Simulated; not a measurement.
## 6-layer honeycomb AlN (AA') in a perpendicular field

Wanted: the out-of-plane response of the 6-layer honeycomb AlN (AA'). A positive field points along +c.

Main program and level: unnamed code; plane-wave DFT, PBE-D3(BJ), built-in PAW.

## (1) Starting point

The cell holds 12 atoms: 6 N and 6 Al. Cell: a = 3.130 Å, b = 3.130 Å, c = 63.000 Å, α = 90.0°, β = 90.0°, γ = 120.0°. Regions: layer 1: honeycomb AlN, 2 atoms (1 N and 1 Al); layer 2: honeycomb AlN, 2 atoms (1 N and 1 Al); layer 3: honeycomb AlN, 2 atoms (1 N and 1 Al); layer 4: honeycomb AlN, 2 atoms (1 N and 1 Al); layer 5: honeycomb AlN, 2 atoms (1 N and 1 Al); layer 6: honeycomb AlN, 2 atoms (1 N and 1 Al). Vacuum lies along c.

Structure file:

```xyz
12
Lattice="3.1300 0.0000 0.0000 -1.5650 2.7107 0.0000 0.0000 0.0000 63.0000" Properties=species:S:1:pos:R:3
N     1.5650    0.9036   23.5000
Al    0.0000    1.8071   23.5000
N     0.0000    1.8071   26.7000
Al    1.5650    0.9036   26.7000
N     1.5650    0.9036   29.9000
Al    0.0000    1.8071   29.9000
N     0.0000    1.8071   33.1000
Al    1.5650    0.9036   33.1000
N     1.5650    0.9036   36.3000
Al    0.0000    1.8071   36.3000
N     0.0000    1.8071   39.5000
Al    1.5650    0.9036   39.5000
```

## (2) Relaxation

The starting cell is a guess, so the in-plane lattice and the atoms are relaxed first, with the slab cut off from its images along the normal.

File input.yaml:

```yaml
crystal:
  lattice:
    - [3.13, 0.0, 0.0]
    - [-1.565, 2.7106595138, 0.0]
    - [0.0, 0.0, 62.9999999968]
  atoms:
    - { symbol: "N", position: [0.6666666667, 0.3333333333, 0.373015873] }
    - { symbol: Al, position: [0.3333333333, 0.6666666667, 0.373015873] }
    - { symbol: "N", position: [0.3333333333, 0.6666666667, 0.4238095238] }
    - { symbol: Al, position: [0.6666666667, 0.3333333333, 0.4238095238] }
    - { symbol: "N", position: [0.6666666667, 0.3333333333, 0.4746031746] }
    - { symbol: Al, position: [0.3333333333, 0.6666666667, 0.4746031746] }
    - { symbol: "N", position: [0.3333333333, 0.6666666667, 0.5253968254] }
    - { symbol: Al, position: [0.6666666667, 0.3333333333, 0.5253968254] }
    - { symbol: "N", position: [0.6666666667, 0.3333333333, 0.5761904762] }
    - { symbol: Al, position: [0.3333333333, 0.6666666667, 0.5761904762] }
    - { symbol: "N", position: [0.3333333333, 0.6666666667, 0.626984127] }
    - { symbol: Al, position: [0.6666666667, 0.3333333333, 0.626984127] }
  periodic: [true, true, false]
kpoints:
  mp_grid: { grid: [12, 12, 1] }
hamiltonian:
  xc: pbe
  dispersion: d3bj
scf:
  occupations: { method: fermi_dirac, width: 0.05 }
  convergence: { dr2_threshold: 1.0e-09 }
relax:
  f_tol: 0.004
  max_steps: 90
  cell: {}
output:
  write_potential: true
  write_density: true
  volumetric_format: npy
```

The run is started by

```sh
$ dft run input.yaml --threads 2 --pin off --max-ram 4096MiB --backend cpu --events-out ev --progress --plain --runs-dir out
```

Numbers of over 12 decimals in the logs are rounded to 6 here.

Log:

```text
Warning: relax.cell: scf.convergence.dr2_threshold = 1e-9 eV is looser than the 1.77514792883e-10 eV advised for a relaxation that steers and ends on the stress (1e-10 eV for each atom of the cell: 12, times the square of relax.cell.stress_2d_tol = 0.05 N/m over 26.0 Å (the atoms' height at the walk's start and 5 Å past either face), 1.923e-2 GPa, over a crystal's default 0.05). What an SCF threshold leaves in a stress goes as its square root, and in the free energy as the threshold itself, and one threshold admits the most on a small cell: [figures from the program's tests cut] Set scf.convergence.dr2_threshold to 1.77514792883e-10 eV or tighter. [rest of the remark cut]
Engine: dft, aarch64-unknown-linux-gnu
Pseudopotentials: kind: paw
Pseudopotential: N, paw, valence charge 5, recommended cutoff 420 eV (normal), N.paw
Pseudopotential: Al, paw, valence charge 3, recommended cutoff 420 eV (normal), Al.paw
Functional definition: PBE
  parameter kappa = 0.804
  parameter beta = 0.066725
  exchange = pbe_x(kappa = kappa, mu = beta*pi^2/3)
  correlation = pbe_c(beta = beta)
Crystal: 12 atoms, lattice volume = 534.515 Å³
Basis set: ecut = 420 eV, 10351 PW (Γ), exchange–correlation on 48×48×864 points (8 copies of the dense FFT grid, shifted against one another)
Bands: 36, of which v1, the nominal top of the filled ones, is band 24 counted from 1 (23 counted from 0)
Symmetry: 12 space group operations
Space group: P-3m1 (ITA 164), of the structure as read, at distance tolerance 8.1e-5 Å
k-points: 19 of 144
Non-local potential: N, projectors of the file, l = 0: 2, l = 1: 2, l = 2: 1
Non-local potential: Al, projectors of the file, l = 0: 2, l = 1: 2, l = 2: 1
PAW form: soft (Blöchl's): semilocal exchange-correlation on the pseudo side does not see the compensation charge
PAW one-centre angular grid: N, 110 points (default); XC on 64 Gauss nodes
PAW one-centre angular grid: Al, 110 points (default); XC on 64 Gauss nodes
Initial density: superposition of atomic densities (neutral atoms: chi_scale 0, normalization atom), corrected by the library's trained network
Initial wavefunctions: pseudopotential atomic-orbital guess
Functional: x = pbe(κ = 0.804, μ = 0.219515), c = pbe(β = 0.066725)
SCF iter   1: F=—  HF=-5542.602259 eV  |F-HF|=—  |Δ(HF+E_count)|=         —  Δρ=1.01e-3  dr2=1.18e-2  ethr=1.77e-3  ⟨swp⟩=15.2  Hψ=5809  notcnv=0  defer=11
preconditioner: auto → Resta (q_TF=auto, 1.826 Å⁻¹)  ε∞=2.0  [insulator: Δε(μ)=2.365 eV  Ē_g=11.135 eV  σ=0.050 eV  W_gap=1.00  n_scr=36 (ndim 8)  ℏωp=11.1 eV  f_vac=0.675  D(μ)=0.00/eV (n_scr^D=0)  ε∞_Penn≈2.0  vacuum switching on, ρ_ref=9.0e-3 e/Å³]
SCF iter   2: F=—  HF=-5542.602478 eV  |F-HF|=—  |Δ(HF+E_count)|=   2.19e-4  Δρ=4.88e-4  dr2=1.18e-3  ethr=2.45e-5  ⟨swp⟩=3.5  Hψ=1647  notcnv=0  defer=104
SCF iter   3: F=—  HF=-5542.603333 eV  |F-HF|=—  |Δ(HF+E_count)|=   8.55e-4  Δρ=2.54e-4  dr2=3.37e-4  ethr=2.45e-6  ⟨swp⟩=2.7  Hψ=1063  notcnv=0  defer=104
SCF iter   4: F=—  HF=-5542.603688 eV  |F-HF|=—  |Δ(HF+E_count)|=   3.55e-4  Δρ=1.18e-4  dr2=1.06e-4  ethr=7.02e-7  ⟨swp⟩=3.1  Hψ=1252  notcnv=0  defer=104
SCF iter   5: F=—  HF=-5542.603679 eV  |F-HF|=—  |Δ(HF+E_count)|=   9.10e-6  Δρ=2.33e-5  dr2=2.19e-6  ethr=2.22e-7  ⟨swp⟩=2.7  Hψ=1108  notcnv=0  defer=104
SCF iter   6: F=—  HF=-5542.603055 eV  |F-HF|=—  |Δ(HF+E_count)|=   6.24e-4  Δρ=9.41e-6  dr2=2.88e-7  ethr=4.57e-9  ⟨swp⟩=3.1  Hψ=1371  notcnv=0  defer=105
SCF iter   7: F=—  HF=-5542.603056 eV  |F-HF|=—  |Δ(HF+E_count)|=   1.33e-6  Δρ=2.17e-6  dr2=3.31e-8  ethr=6.01e-10  ⟨swp⟩=2.6  Hψ=1193  notcnv=0  defer=105
SCF iter   8: F=—  HF=-5542.603056 eV  |F-HF|=—  |Δ(HF+E_count)|=   8.05e-8  Δρ=1.03e-6  dr2=6.03e-9  ethr=6.89e-11  ⟨swp⟩=2.8  Hψ=1191  notcnv=0  defer=105
SCF iter   9: F=-5542.603056 eV  HF=-5542.603056 eV  |F-HF|=1.24e-9  |Δ(HF+E_count)|=  1.00e-10  Δρ=2.83e-7  dr2=3.34e-10  ethr=2.08e-12  ⟨swp⟩=7.6  Hψ=4695  notcnv=0
SCF 1 converged in 9 iterations: F = -5542.603056 eV  dr2 = 3.34e-10
  greatest PAW one-centre occupation: 0.792 electrons in one spin orbital (limit 2), on the N atom at site 6 (counted from 0), in its partial waves of l = 0
relax step   1: F+E_penalty+E_count = -5542.60305642 eV  Δ(F+E_penalty+E_count) = +0.000e0 eV  max|allowed force component| = 4.819e-1 eV/Å  Δτ_max = 0.0000 Å  P = +0.978 N/m  Ω = 534.515 Å³  fix = [c, alpha, beta]  reactions: c +0.000 N/m  (9 SCF iters, accepted)
Crystal: 12 atoms, lattice volume = 534.907 Å³
Initial density: handed on by an earlier stage of this run
Initial wavefunctions: those handed on with the density
iter 1 solved again at ethr=8.03e-4 eV; its pass at ethr=3.10e-3 eV (dr2=3.86e-1 eV) is discarded
SCF iter   1: F=—  HF=-5542.863870 eV  |F-HF|=—  |Δ(HF+E_count)|=         —  Δρ=6.81e-3  dr2=3.89e-1  ethr=8.03e-4  ⟨swp⟩=2.8  Hψ=5162  notcnv=0
preconditioner: auto → Resta (q_TF=auto, 1.826 Å⁻¹)  ε∞=2.0  [insulator: Δε(μ)=2.425 eV  Ē_g=11.290 eV  σ=0.050 eV  W_gap=1.00  n_scr=36 (ndim 8)  ℏωp=11.1 eV  f_vac=0.689  D(μ)=0.00/eV (n_scr^D=0)  ε∞_Penn≈2.0  vacuum switching on, ρ_ref=9.2e-3 e/Å³]
SCF iter   2: F=—  HF=-5542.770834 eV  |F-HF|=—  |Δ(HF+E_count)|=   9.30e-2  Δρ=2.80e-3  dr2=4.36e-2  ethr=8.03e-4  ⟨swp⟩=4.2  Hψ=1568  notcnv=0  defer=4
SCF iter   3: F=—  HF=-5542.770246 eV  |F-HF|=—  |Δ(HF+E_count)|=   5.88e-4  Δρ=1.18e-3  dr2=7.19e-3  ethr=9.08e-5  ⟨swp⟩=3.4  Hψ=1390  notcnv=0  defer=48
SCF iter   4: F=—  HF=-5542.772441 eV  |F-HF|=—  |Δ(HF+E_count)|=   2.20e-3  Δρ=6.73e-4  dr2=3.64e-3  ethr=1.50e-5  ⟨swp⟩=3.4  Hψ=1493  notcnv=0  defer=55
SCF iter   5: F=—  HF=-5542.771973 eV  |F-HF|=—  |Δ(HF+E_count)|=   4.68e-4  Δρ=1.58e-4  dr2=1.41e-4  ethr=7.57e-6  ⟨swp⟩=2.3  Hψ=1064  notcnv=0  defer=56
SCF iter   6: F=—  HF=-5542.772029 eV  |F-HF|=—  |Δ(HF+E_count)|=   5.59e-5  Δρ=5.32e-5  dr2=1.58e-5  ethr=2.95e-7  ⟨swp⟩=3.1  Hψ=1308  notcnv=0  defer=58
SCF iter   7: F=—  HF=-5542.771370 eV  |F-HF|=—  |Δ(HF+E_count)|=   6.60e-4  Δρ=1.72e-5  dr2=1.36e-6  ethr=3.29e-8  ⟨swp⟩=2.8  Hψ=1198  notcnv=0  defer=58
SCF iter   8: F=—  HF=-5542.771390 eV  |F-HF|=—  |Δ(HF+E_count)|=   2.03e-5  Δρ=5.32e-6  dr2=1.65e-7  ethr=2.83e-9  ⟨swp⟩=2.7  Hψ=1185  notcnv=0  defer=58
SCF iter   9: F=—  HF=-5542.771390 eV  |F-HF|=—  |Δ(HF+E_count)|=   5.75e-9  Δρ=1.84e-6  dr2=1.28e-8  ethr=3.44e-10  ⟨swp⟩=2.9  Hψ=1188  notcnv=0  defer=58
SCF iter  10: F=—  HF=-5542.771390 eV  |F-HF|=—  |Δ(HF+E_count)|=   2.06e-9  Δρ=6.37e-7  dr2=1.98e-9  ethr=2.66e-11  ⟨swp⟩=2.7  Hψ=1206  notcnv=0  defer=58
[...]
relax step  19: F+E_penalty+E_count = -5546.19008556 eV  Δ(F+E_penalty+E_count) = -4.496e-2 eV  max|allowed force component| = 3.876e-3 eV/Å  Δτ_max = 0.0000 Å  P = +0.936 N/m  Ω = 575.273 Å³  fix = [c, alpha, beta]  reactions: c +0.000 N/m  stress off target by 9.36e-1 N/m on what of the cell is left free  SCF on the basis re-selected at this cell (its energy is not comparable with the rows above)  (7 SCF iters)
relax step  20: F+E_penalty+E_count = -5546.18976925 eV  Δ(F+E_penalty+E_count) = +3.163e-4 eV  max|allowed force component| = 5.159e-3 eV/Å  Δτ_max = 0.0062 Å  P = +0.002 N/m  Ω = 576.843 Å³  energy of the carried Pulay correction = -1.037e-3 eV  fix = [c, alpha, beta]  reactions: c +0.000 N/m  (8 SCF iters, accepted)
relax step  21: F+E_penalty+E_count = -5546.18977134 eV  Δ(F+E_penalty+E_count) = -2.091e-6 eV  max|allowed force component| = 1.698e-3 eV/Å  Δτ_max = 0.0004 Å  P = +0.003 N/m  Ω = 576.844 Å³  energy of the carried Pulay correction = -1.037e-3 eV  fix = [c, alpha, beta]  reactions: c +0.000 N/m  (6 SCF iters, accepted)
iter 1 solved again at ethr=1.32e-7 eV; its pass at ethr=3.10e-3 eV (dr2=6.33e-5 eV) is discarded
SCF iter   1: F=—  HF=-5546.191162 eV  |F-HF|=—  |Δ(HF+E_count)|=         —  Δρ=9.87e-6  dr2=1.87e-7  ethr=1.32e-7  ⟨swp⟩=7.2  Hψ=10896  notcnv=0  defer=3
preconditioner: auto → Resta (q_TF=auto, 1.803 Å⁻¹)  ε∞=1.7  [insulator: Δε(μ)=3.447 eV  Ē_g=12.546 eV  σ=0.050 eV  W_gap=1.00  n_scr=36 (ndim 8)  ℏωp=10.7 eV  f_vac=0.766  D(μ)=0.00/eV (n_scr^D=0)  ε∞_Penn≈1.7  vacuum switching on, ρ_ref=1.1e-2 e/Å³]
SCF iter   2: F=—  HF=-5546.190797 eV  |F-HF|=—  |Δ(HF+E_count)|=   3.64e-4  Δρ=5.29e-6  dr2=1.37e-7  ethr=3.89e-10  ⟨swp⟩=4.6  Hψ=2118  notcnv=0
SCF iter   3: F=—  HF=-5546.190799 eV  |F-HF|=—  |Δ(HF+E_count)|=   1.89e-6  Δρ=3.20e-6  dr2=1.83e-8  ethr=2.85e-10  ⟨swp⟩=2.7  Hψ=1010  notcnv=0
SCF iter   4: F=—  HF=-5546.190804 eV  |F-HF|=—  |Δ(HF+E_count)|=   4.28e-6  Δρ=1.06e-6  dr2=4.19e-9  ethr=3.81e-11  ⟨swp⟩=3.4  Hψ=1550  notcnv=0
iter 5 met the thresholds in force, and the SCF goes on: an eigenvalue changes by 4.20 meV, over its tolerance of 1.13 meV (output.eigenvalues, Limitations)
SCF iter   5: F=-5546.190804 eV  HF=-5546.190804 eV  |F-HF|=2.51e-8  |Δ(HF+E_count)|=   6.48e-7  Δρ=3.69e-7  dr2=8.98e-10  ethr=2.08e-12  ⟨swp⟩=26.0  Hψ=7611  notcnv=0
SCF iter   6: F=-5546.190804 eV  HF=-5546.190804 eV  |F-HF|=4.25e-9  |Δ(HF+E_count)|=   2.15e-8  Δρ=1.76e-7  dr2=1.67e-10  ethr=1.87e-12  ⟨swp⟩=13.3  Hψ=4929  notcnv=0
SCF 22 converged in 6 iterations: F = -5546.190804 eV  dr2 = 1.67e-10
relax step  22: F+E_penalty+E_count = -5546.19080427 eV  Δ(F+E_penalty+E_count) = -1.033e-3 eV  max|allowed force component| = 1.687e-3 eV/Å  Δτ_max = 0.0000 Å  P = +0.011 N/m  Ω = 576.844 Å³  fix = [c, alpha, beta]  reactions: c +0.000 N/m  stress off target by 1.08e-2 N/m on what of the cell is left free  SCF on the basis re-selected at this cell (its energy is not comparable with the rows above)  (6 SCF iters)
basis re-selected at this cell: Δ(F+E_penalty+E_count) = -1.033e-3 eV, ΔP = +0.008 N/m vs the last step (what re-selecting the basis moved, of the pressure what is left beyond the Pulay correction that the steps carried, after the strain that the cell walked since its last selection, with what the two solves' SCF thresholds leave and, on support functions, any second-order correction that the steps lacked; it is no m [...]
WARN: The output density's exchange-correlation potential varies sharply where the density is thin. Do not read a vacuum level from v_tot or v_xc, or from such a field of the output density. On a cell that repeats whose density bears no net charge and no dipole along the vacuum's axis use v_es (v_loc + v_h of the components); under efield.dipole_correction with no amplitude use v_es + v_field, which holds any externa [...]
SCF converged after 6 iterations
an eigenvalue changed by more than its tolerance at an iteration that met the thresholds in force, so the SCF went on 1 time: the last check found none over its tolerance
Free energy (F): -5546.190804 eV
Harris-Foulkes:  -5546.190804 eV  (|F-HF|=4.25e-9)
Internal energy: -5546.190804 eV  (E = F + TS)
E sigma→0 (E₀):  -5546.190804 eV
Fermi energy:    -3.459830 eV
--- Per-component energies (eV) ---
  E_band       = -535.423580
  E_kinetic    = 961.349632
  E_local      = -264809.611430  (includes V_loc(G=0)·N_el)
  E_nonlocal   = 330.539238
  E_hartree    = 131885.407094
  E_xc         = -612.293184
  E_vxc        = -649.596947  (∫ρ·V_xc dr)
  E_paw        = -3570.214706  (= ΣΔE_a)
  E_vpaw       = -138.918157  (= ΣTr[D̂ρ^β])
  E_aug_tail   = 0.000589  (compensation charges beyond the density's cutoff)
  E_ewald      = 130271.547323
  E_disp       = -2.915359  (pairwise vdW)
  E_smearing   = -0.000000  (= −TS)
  E_closure    = -0.000000  (closes the sum)
  Σ components = -5546.190804   (vs F -5546.190804, Δ=0.00e0)
--- Forces (eV/Å), atoms counted from 1 ---
  atom   1  N      0.00000000     0.00000000     0.00168742
  atom   2  Al    -0.00000000     0.00000000    -0.00157188
  atom   3  N      0.00000000     0.00000000    -0.00028631
  atom   4  Al     0.00000000     0.00000000    -0.00027764
  atom   5  N      0.00000000     0.00000000    -0.00020793
  atom   6  Al     0.00000000     0.00000000     0.00086443
  atom   7  N      0.00000000     0.00000000     0.00020793
  atom   8  Al     0.00000000     0.00000000    -0.00086443
  atom   9  N      0.00000000     0.00000000     0.00028631
  atom  10  Al     0.00000000     0.00000000     0.00027764
  atom  11  N      0.00000000     0.00000000    -0.00168742
  atom  12  Al    -0.00000000     0.00000000     0.00157188
  max |Σ_I F_I| component: 3.70e-17 eV/Å
--- 2D stress c σ (N/m, compression-positive) ---
        0.010785       0.000000      -0.000000
       -0.000000       0.010785      -0.000000
       -0.000000      -0.000000       0.000000
  P = ½ c Tr σ = 0.0108 N/m
--- Band table (eV; the first three rows and the last of 19) ---
  k-point 0: bands = [... 20 lower, -6.3864, -6.3864, -6.3485, -5.3117, -1.7926 (-1.7926°), -1.5418 (-1.5418°), -0.4558 (-0.4558°), -0.0862 (-0.0895°), ... 8 higher]
  k-point 1: bands = [... 20 lower, -6.4441, -6.3811, -5.9749, -5.2398, -1.5155 (-1.5155°), -1.3810 (-1.3810°), -0.3098 (-0.3098°), 0.0579 (0.0538°?), ... 8 higher]
  k-point 2: bands = [... 20 lower, -6.4700, -6.3748, -5.7190, -5.3405, -0.9954 (-0.9954°), -0.9899 (-0.9899°), 0.0353 (0.0353°), 0.3817 (0.3812°), ... 8 higher]
  k-point 18: bands = [... 20 lower, -6.5902, -6.5902, -5.7112, -5.7112, 0.6070, 1.2387, 1.2387, 1.4061, ... 8 higher]
  ° read free of the cell's end (the report's vacuum.weakly_bound_levels)
  °? not known for the slab's own: over its row's bound_up_to_ev there, or no deeper under its free states than its continued_xc_part_ev in size
--- Relaxed structure (20 steps of the walk, 20 accepted, 2 SCFs on fresh bases) ---
  F+E_penalty+E_count = -5546.19080427 eV   max|allowed force component| = 1.687e-3 eV/Å   (the final SCF, on the basis selected at the relaxed cell)
  cell:  # Å, volume = 576.8439 Å³
    - [3.251573, 0, 0]
    - [-1.625787, 2.815945, 0]
    - [0, 0, 62.9999999968]
  atoms:
    - { symbol: N, position: [0.666667, 0.333333, 0.415972] }
    - { symbol: Al, position: [0.333333, 0.666667, 0.417499] }
    - { symbol: N, position: [0.333333, 0.666667, 0.450153] }
    - { symbol: Al, position: [0.666667, 0.333333, 0.449907] }
    - { symbol: N, position: [0.666667, 0.333333, 0.483341] }
    - { symbol: Al, position: [0.333333, 0.666667, 0.483388] }
    - { symbol: N, position: [0.333333, 0.666667, 0.516659] }
    - { symbol: Al, position: [0.666667, 0.333333, 0.516612] }
    - { symbol: N, position: [0.666667, 0.333333, 0.549847] }
    - { symbol: Al, position: [0.333333, 0.666667, 0.550093] }
    - { symbol: N, position: [0.333333, 0.666667, 0.584028] }
    - { symbol: Al, position: [0.666667, 0.333333, 0.582501] }
```

The job ended after 4.9 min (2 threads of Arm Neoverse V2, shared host; peak memory 0.94 GiB).

The steps of the relaxation:

```
step  energy less that of the first step (eV)  largest force component (eV/Å)  volume (Å³)
   1                                   0.0000                          0.4819       534.52
   2                                  -0.1683                          0.3529       534.91
   3                                  -0.3619                          0.6506       535.58
   4                                  -0.6154                          0.8963       536.53
   5                                  -0.9198                          1.0687       538.26
   6                                  -1.2246                          0.4120       544.51
   7                                  -1.4454                          0.3131       548.61
   8                                  -1.7357                          0.6086       550.39
   9                                  -1.9374                          0.3880       553.24
  10                                  -2.0887                          0.3692       554.42
  11                                  -2.2634                          0.2261       557.72
  12                                  -2.4870                          0.2941       555.03
  13                                  -2.7441                          0.3193       556.63
  14                                  -3.0429                          0.3494       560.88
  15                                  -3.3138                          0.3772       561.30
  16                                  -3.4839                          0.4390       574.75
  17                                  -3.5415                          0.0540       575.65
  18                                  -3.5421                          0.0040       575.27
 19*                                  -3.5870                          0.0039       575.27
  20                                  -3.5867                          0.0052       576.84
  21                                  -3.5867                          0.0017       576.84
 22*                                  -3.5877                          0.0017       576.84
```

Relaxation steps marked * repeat the geometry before them on a plane-wave basis chosen anew for their cell, so energy and pressure can jump there.

The run keeps the 12 symmetry operations that it works with, so distortions that break them were not tested.

```
cell as run  before  after  change
      a (Å)   3.130  3.252  +3.9 %
      b (Å)   3.130  3.252  +3.9 %
```

The atoms that moved most (Å, along periodic axes as changes of fractional coordinates times the final cell, across vacuum about the mean position):

```
atom     dx     dy      dz  length
Al12  0.000  0.000  -2.802   2.802
 Al2  0.000  0.000   2.802   2.802
 N11  0.000  0.000  -2.706   2.706
  N1  0.000  0.000   2.706   2.706
  N9  0.000  0.000  -1.660   1.660
  N3  0.000  0.000   1.660   1.660
 Al4  0.000  0.000   1.644   1.644
Al10  0.000  0.000  -1.644   1.644
```

Final coordinates:

```xyz
12
Lattice="3.2516 0.0000 0.0000 -1.6258 2.8159 0.0000 0.0000 0.0000 63.0000" Properties=species:S:1:pos:R:3
N     1.6258    0.9386   26.2062
Al    0.0000    1.8773   26.3025
N     0.0000    1.8773   28.3597
Al    1.6258    0.9386   28.3442
N     1.6258    0.9386   30.4505
Al    0.0000    1.8773   30.4535
N     0.0000    1.8773   32.5495
Al    1.6258    0.9386   32.5465
N     1.6258    0.9386   34.6403
Al    0.0000    1.8773   34.6558
N     0.0000    1.8773   36.7938
Al    1.6258    0.9386   36.6975
```

Numbers from this step:

```
gap on the k-mesh : 3.447 eV
```

The lattice constant a goes from 3.130 to 3.252 Å.

(Part 1 of 3 ends here.)

[Logs are printed without paths, hosts, clocks, repeated set-up lines and the standing remarks that a program may print on its own settings, such as how far it seeks lower states.]

[Hosts, paths, dates, database ids (printed as entryN), source tags and the programs' standing remarks are cut or masked in the printed files.]

[Maps of the electrostatic potential energy from the program leave out the sawtooth potential of an applied field or a dipole correction, so their vacuum need not be flat; planar profiles and work functions include it.]
